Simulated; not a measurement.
# SiC/HfB2: a contact from a semiconductor to a metal, part 2 of 2

Aim: where the metal's Fermi level sits in the semiconductor's gap in SiC/HfB2, and what the stack passes. The semiconductor is SiC zinc blende(111), undoped, with its far face capped by hydrogen, and the metal is HfB2 AlB2(0001), in direct contact. After relaxation the nearest pair at the metal is B–Si at 2.68 Å, at a slant, too long for a bond. The common net has a side of 3.097 Å, which strains the semiconductor by +0.0 % and the metal by -1.7 %, against typed lattice constants near PBE's. The first steps treat the bulk crystals alone.

PBE DFT, plane waves, PAW files (the session's first sound run).

So far. Step 4 (Relaxing the interfaces): The largest force component on a free atom ends at 0.0031 eV/Å. At one or more of this run's solves the program warned of density in the dipole ramp over its bound, where dipole, forces and levels can be off. Step 5 (The contact's transmission, atomic planes in the …): The semiconductor's channels close between -1.20 and +0.25 eV.

### Step 6. T(E) from the semiconductor into the metal, atomic planes in the barrier 10, gap between the electrodes 14.77 Å

System of this step: SiC/HfB2. The cell holds 43 atoms: 12 C, 12 Si, 12 B, 6 Hf and 1 H. Its edges and angles: a = 3.097 Å, b = 3.097 Å, c = 65.015 Å, α = 90.0°, β = 90.0°, γ = 120.0°. Regions: left electrode, 14 atoms (7 C and 7 Si); barrier, 10 atoms (5 C and 5 Si); right electrode, 18 atoms (12 B and 6 Hf). Vacuum lies along c.

More semiconductor under the metal, by copies of a relaxed pair of planes.

File input.yaml:

```yaml
crystal:
  lattice:
    - [3.097, 0.0, 0.0]
    - [-1.5485, 2.6820806755, 0.0]
    - [0.0, 0.0, 65.0153437847]
  atoms:
    - { symbol: C, position: [0.66666667, 0.33333333, 0.1245859751] }
    - { symbol: Si, position: [0.0, 0.0, 0.134308439] }
    - { symbol: C, position: [0.0, 0.0, 0.1634794467] }
    - { symbol: Si, position: [0.33333333, 0.66666667, 0.1732019107] }
    - { symbol: C, position: [0.33333333, 0.66666667, 0.2023729184] }
    - { symbol: Si, position: [0.66666667, 0.33333333, 0.2120953823] }
    - { symbol: C, position: [0.66666667, 0.33333333, 0.24126639] }
    - { symbol: Si, position: [0.0, 0.0, 0.250988854] }
[... 31 atom lines left out ...]
    - { symbol: B, position: [0.0, 0.0, 0.8652888634] }
    - { symbol: B, position: [0.33333333, 0.66666667, 0.8652888634] }
    - { symbol: Hf, position: [0.66666667, 0.33333333, 0.892333108] }
    - { symbol: H, position: [0.66666667, 0.33333333, 0.107666892] }
kpoints:
  mp_grid: { grid: [12, 12, 1] }
scf:
  occupations: { method: fermi_dirac, width: 0.1 }
  max_iter: 150
hamiltonian:
  xc: pbe
efield:
  axis: 3
  dipole_correction: true
output:
  transmission:
    kmesh: [18, 18]
    e_range: [-2.5, 2.5]
    de: 0.05
    leads: [[5, 7], [33, 36]]
  dos: { projected: true, e_range: [-6, 5], de: 0.05 }
  write_potential: true
  write_density: true
  volumetric_format: npy
```

Started as:

```
$ dft run input.yaml --threads 4 --pin off --max-ram 16384MiB --backend cpu --events-out ev --progress --plain --runs-dir out
```

The job ended after 4.4 min (4 threads of Arm Neoverse V2, shared host; peak memory 3.5 GiB; 17 min of CPU time).

Numbers from this step:

| Quantity | Value |
| --- | --- |
| free energy | -106874.5487 eV |
| Fermi energy | 10.89 eV |
| potential step in the lower lead | 12.6 meV |

One spin. Transmission, zone mean against energy, zero at the Fermi level:

```
energy (eV)  transmission, zone mean
      -2.50                    0.214
      -2.40                    0.223
      -2.35                    0.215
      -2.15                    0.236
      -2.10                    0.256
      -2.00                    0.213
      -1.80                    0.181
      -1.65                    0.141
      -1.45                   0.0952
      -1.30                   0.0329
      -1.10                        0
      -0.95                        0
      -0.80                        0
      -0.60                        0
      -0.45                        0
      -0.25                        0
      -0.10                        0
       0.00                        0
       0.10                        0
       0.25                        0
       0.45                        0
       0.60                        0
       0.80                   1.6e-4
       0.95                  0.00377
       1.10                  0.00608
       1.30                   0.0122
       1.45                   0.0183
       1.65                   0.0350
       1.80                   0.0645
       2.00                    0.124
       2.15                    0.178
       2.20                    0.189
       2.35                    0.171
       2.50                    0.152
```

One spin. Table of open channels, zone mean by energy, zero at the Fermi level:

```csv
energy (eV),lower lead,upper lead
-2.400,1.28,0.769
-2.200,0.972,0.806
-2.000,0.75,0.806
-1.800,0.583,0.731
-1.600,0.380,0.806
-1.400,0.194,0.713
-1.200,0.00926,0.602
-1.000,0,0.528
-0.800,0,0.540
-0.600,0,0.262
-0.400,0,0.225
-0.200,0,0.299
0.000,0,0.244
0.200,0.00926,0.299
0.400,0.0278,0.522
0.600,0.0648,0.633
0.800,0.139,0.75
1.000,0.176,0.880
1.200,0.213,0.997
1.400,0.306,1.20
1.600,0.343,1.42
1.800,0.435,1.66
2.000,0.528,1.64
2.200,0.602,1.73
2.400,0.639,1.66
```

Projected DOS an atom over height of the atomic layer and energy from the Fermi level. Layers: H C Si C Si C Si C Si C Si C Si C Si C Si C Si C Si C Si C Si B2 Hf B2 Hf B2 Hf B2 Hf B2 Hf B2 Hf; projections on atoms miss part of the total, and the computed bands can run out at the top of the range; a column is the mean of 3 neighbouring layers, the last of those left over.

Ten even steps from '0' (0.00 states/eV) to '9' (1.68 states/eV), each cell a mean:
```
1111112223537
1111111122424
1122222122325
1111111022326
0000000022328
0000000021217
0000000012215
0000000011215
0000000020104
0000000010007
0000000000009
0000000010103
0000000021113
1111111221215
1323221222224
2323232323332
1323232323221
2323232323332
1323232322221
2222222212221
1212121212121
2112122211110
```
Columns: height of the atomic layer (Å) from 7.94 to 58.0 (not evenly spaced); rows upwards: energy from the Fermi level (eV) from -6 to 5.

The semiconductor's channels close between -1.20 and +0.20 eV. In the worse lead the potential repeats within 70 meV, which the program flags as too much for a lead, so the metal lead, which has this step, is on the short side. At one or more of this run's solves the program warned of density in the dipole ramp over its bound, where dipole, forces and levels can be off.

### Step 7. The first cell with another functional

This step: PBEsol DFT, plane waves, PAW files; ballistic transmission by layer matching between semi-infinite leads.

System of this step: SiC/HfB2. The cell holds 39 atoms: 10 C, 10 Si, 12 B, 6 Hf and 1 H. Its edges and angles: a = 3.097 Å, b = 3.097 Å, c = 59.940 Å, α = 90.0°, β = 90.0°, γ = 120.0°. Regions: left electrode, 14 atoms (7 C and 7 Si); barrier, 6 atoms (3 C and 3 Si); right electrode, 18 atoms (12 B and 6 Hf). Vacuum lies along c.

The first cell is run again with another functional of like gap, which tests the alignment more than the gap.

File input.yaml:

```yaml
crystal:
  lattice:
    - [3.097, 0.0, 0.0]
    - [-1.5485, 2.6820806755, 0.0]
    - [0.0, 0.0, 59.9399830456]
  atoms:
    - { symbol: C, position: [0.66666667, 0.33333333, 0.1351351734] }
    - { symbol: Si, position: [0.0, 0.0, 0.1456808776] }
    - { symbol: C, position: [0.0, 0.0, 0.1773219125] }
    - { symbol: Si, position: [0.33333333, 0.66666667, 0.1878676168] }
    - { symbol: C, position: [0.33333333, 0.66666667, 0.2195086517] }
    - { symbol: Si, position: [0.66666667, 0.33333333, 0.230054356] }
    - { symbol: C, position: [0.66666667, 0.33333333, 0.2616953909] }
    - { symbol: Si, position: [0.0, 0.0, 0.2722410951] }
[... 27 atom lines left out ...]
    - { symbol: B, position: [0.33333333, 0.66666667, 0.8538823267] }
    - { symbol: B, position: [0.66666667, 0.33333333, 0.8538823267] }
    - { symbol: Hf, position: [0.0, 0.0, 0.8832165169] }
    - { symbol: H, position: [0.66666667, 0.33333333, 0.1167834831] }
kpoints:
  mp_grid: { grid: [12, 12, 1] }
scf:
  occupations: { method: fermi_dirac, width: 0.1 }
  max_iter: 150
hamiltonian:
  xc: pbesol
efield:
  axis: 3
  dipole_correction: true
output:
  transmission:
    kmesh: [18, 18]
    e_range: [-2.5, 2.5]
    de: 0.05
    leads: [[5, 7], [29, 32]]
  dos: { projected: true, e_range: [-6, 5], de: 0.05 }
  write_potential: true
  write_density: true
  volumetric_format: npy
```

It took 4 min on 4 threads; peak memory 3.1 GiB; 16 min of CPU time.

This step gave:

```yaml
free_energy: -104137.5398 eV
fermi_energy: 10.80 eV
potential_step_in_the_lower_lead: 9.3 meV
potential_step_in_the_upper_lead: 66.8 meV
```

One spin. The transmission, zone mean by energy, zero at the Fermi level:

```csv
energy (eV),"transmission, zone mean"
-2.400,0.238
-2.200,0.222
-2.050,0.271
-2.000,0.240
-1.800,0.195
-1.600,0.172
-1.400,0.0860
-1.200,0.0362
-1.000,0
-0.800,0
-0.600,0
-0.400,0
-0.200,0
0.000,0
0.200,0
0.400,0
0.600,0
0.800,4.6e-4
1.000,0.00505
1.200,0.00775
1.400,0.0181
1.600,0.0315
1.800,0.0708
2.000,0.136
2.200,0.198
2.400,0.178
```

One spin. Table of open channels, zone mean by energy, zero at the Fermi level:

```csv
energy (eV),lower lead,upper lead
-2.400,1.35,0.769
-2.200,1.17,0.806
-2.000,0.898,0.806
-1.800,0.620,0.731
-1.600,0.435,0.806
-1.400,0.324,0.713
-1.200,0.157,0.602
-1.000,0,0.528
-0.800,0,0.540
-0.600,0,0.262
-0.400,0,0.225
-0.200,0,0.299
0.000,0,0.244
0.200,0.00926,0.299
0.400,0.0648,0.522
0.600,0.0648,0.633
0.800,0.139,0.731
1.000,0.176,0.880
1.200,0.213,1.02
1.400,0.306,1.20
1.600,0.343,1.42
1.800,0.435,1.66
2.000,0.528,1.64
2.200,0.602,1.73
2.400,0.639,1.68
```

Projected DOS an atom over height of the atomic layer and energy from the Fermi level. Layers: H C Si C Si C Si C Si C Si C Si C Si C Si C Si C Si B2 Hf B2 Hf B2 Hf B2 Hf B2 Hf B2 Hf; projections on atoms miss part of the total, and the computed bands can run out at the top of the range; a column is the mean of 3 neighbouring layers, the last of those left over.

Values in states/eV, 22 rows by 11 columns, each cell a mean:
```
0.24 0.25 0.33 0.28 0.34 0.30 0.31 0.47 0.83 0.61 0.94
0.27 0.26 0.32 0.26 0.31 0.26 0.29 0.46 0.77 0.46 0.64
0.24 0.31 0.38 0.33 0.37 0.27 0.23 0.36 0.62 0.38 0.61
0.20 0.18 0.22 0.19 0.24 0.19 0.20 0.37 0.61 0.40 0.71
0.14 0.14 0.15 0.14 0.15 0.14 0.22 0.38 0.61 0.38 0.81
0.05 0.12 0.15 0.12 0.15 0.12 0.25 0.35 0.48 0.32 0.64
0.03 0.08 0.07 0.07 0.07 0.08 0.13 0.23 0.51 0.33 0.54
0.02 0.06 0.07 0.06 0.07 0.06 0.12 0.22 0.40 0.30 0.52
0.01 0.02 0.04 0.04 0.04 0.04 0.22 0.22 0.21 0.13 0.34
0.00 0.00 0.01 0.01 0.01 0.03 0.22 0.15 0.10 0.06 0.50
0.00 0.00 0.00 0.00 0.00 0.01 0.04 0.14 0.13 0.08 0.68
0.00 0.00 0.00 0.00 0.00 0.01 0.05 0.26 0.21 0.11 0.29
0.10 0.11 0.08 0.13 0.07 0.11 0.13 0.36 0.29 0.19 0.32
0.19 0.32 0.23 0.36 0.22 0.33 0.27 0.38 0.42 0.27 0.59
0.27 0.55 0.38 0.55 0.36 0.49 0.32 0.41 0.48 0.35 0.60
0.34 0.64 0.42 0.59 0.44 0.60 0.32 0.44 0.62 0.55 0.49
0.33 0.63 0.45 0.61 0.46 0.61 0.38 0.47 0.52 0.49 0.42
0.34 0.62 0.49 0.60 0.45 0.61 0.42 0.48 0.65 0.65 0.53
0.31 0.60 0.47 0.56 0.48 0.58 0.43 0.42 0.45 0.47 0.41
0.35 0.48 0.37 0.46 0.40 0.49 0.39 0.36 0.36 0.39 0.32
0.32 0.34 0.33 0.38 0.31 0.38 0.35 0.31 0.30 0.35 0.28
0.42 0.33 0.32 0.37 0.33 0.41 0.35 0.27 0.22 0.25 0.21
```
Columns: height of the atomic layer (Å) from 7.94 to 51.2 (not evenly spaced); rows upwards: energy from the Fermi level (eV) from -6 to 5.

The semiconductor's channels close between -1.10 and +0.20 eV. In the worse lead the potential repeats within 67 meV, which the program flags as too much for a lead, so the metal lead, which has this step, is on the short side. At one or more of this run's solves the program warned of density in the dipole ramp over its bound, where dipole, forces and levels can be off.

### Step 8. The same cell, other settings

This step: PBE DFT, plane waves, PAW files; ballistic transmission by layer matching between semi-infinite leads; changed: ENCUT = 60.

The setting was drawn as a possible misstep, on purpose. Where the input is shown as a difference, that is against the step before, not the twin.

input.yaml, as its differences from that of step 7:

```diff
@@ -51,3 +51,3 @@
 hamiltonian:
-  xc: pbesol
+  xc: pbe
 efield:
@@ -65 +65,2 @@
   volumetric_format: npy
+ENCUT: 60
```

Run time: 0.02 s. Hardware: 4 threads; peak memory 0.023 GiB.

The input was rejected at the start.

The program's message: “Error: YAML parse error: error: line 66 column 1: unknown field `ENCUT`, expected one of crystal, accuracy, basis, kpoints, hamiltonian, magnetization, projection, total_charge, correlation, batch, ef …”

The change that led to it: ENCUT = 60.

### Step 9. What came out

```yaml
valence_edge_of_the_semiconductor_lead_against_the_fermi_level_6_planes: -1.20 eV
conduction_edge_of_the_semiconductor_lead_against_the_fermi_level_6_planes: +0.25 eV
valence_edge_of_the_semiconductor_lead_against_the_fermi_level_10_planes: -1.20 eV
conduction_edge_of_the_semiconductor_lead_against_the_fermi_level_10_planes: +0.20 eV
valence_edge_of_the_semiconductor_lead_against_the_fermi_level_pbesol: -1.10 eV
conduction_edge_of_the_semiconductor_lead_against_the_fermi_level_pbesol: +0.20 eV
```

**Reading.** The metal's Fermi level lies in the gap of the semiconductor, 0.25 eV under the first conduction channel and 1.20 eV over the last valence one, as read in the lead, away from the contact; bands can bend on the way there. The edges are read from the typed mesh and energy grid, to 0.05 eV at best. Adding 4 atomic planes to the layer under the metal moves the conduction edge by -0.05 eV, about one grid step or less. PBEsol moves the edges to -1.10 and +0.20 eV, 1.30 eV apart on the grid against 1.45 eV. The semiconductor is undoped and only a few nanometres thick, with its far face capped by hydrogen. A semilocal functional narrows gaps, and the two barriers add up to the gap, so their sum is too small. No spin-orbit coupling, phonons, disorder or image charges enter; the interfaces are ordered, one cell wide and lattice-matched by strain. Semilocal gaps are too small, which can bring a band edge of the barrier nearer to the Fermi level than it is.

[Logs are printed without paths, hosts, clocks, repeated set-up lines and the standing remarks that a program may print on its own settings, such as how far it seeks lower states.]

[Hosts, paths, dates, database ids (printed as entryN), source tags and the programs' standing remarks are cut or masked in the printed files.]
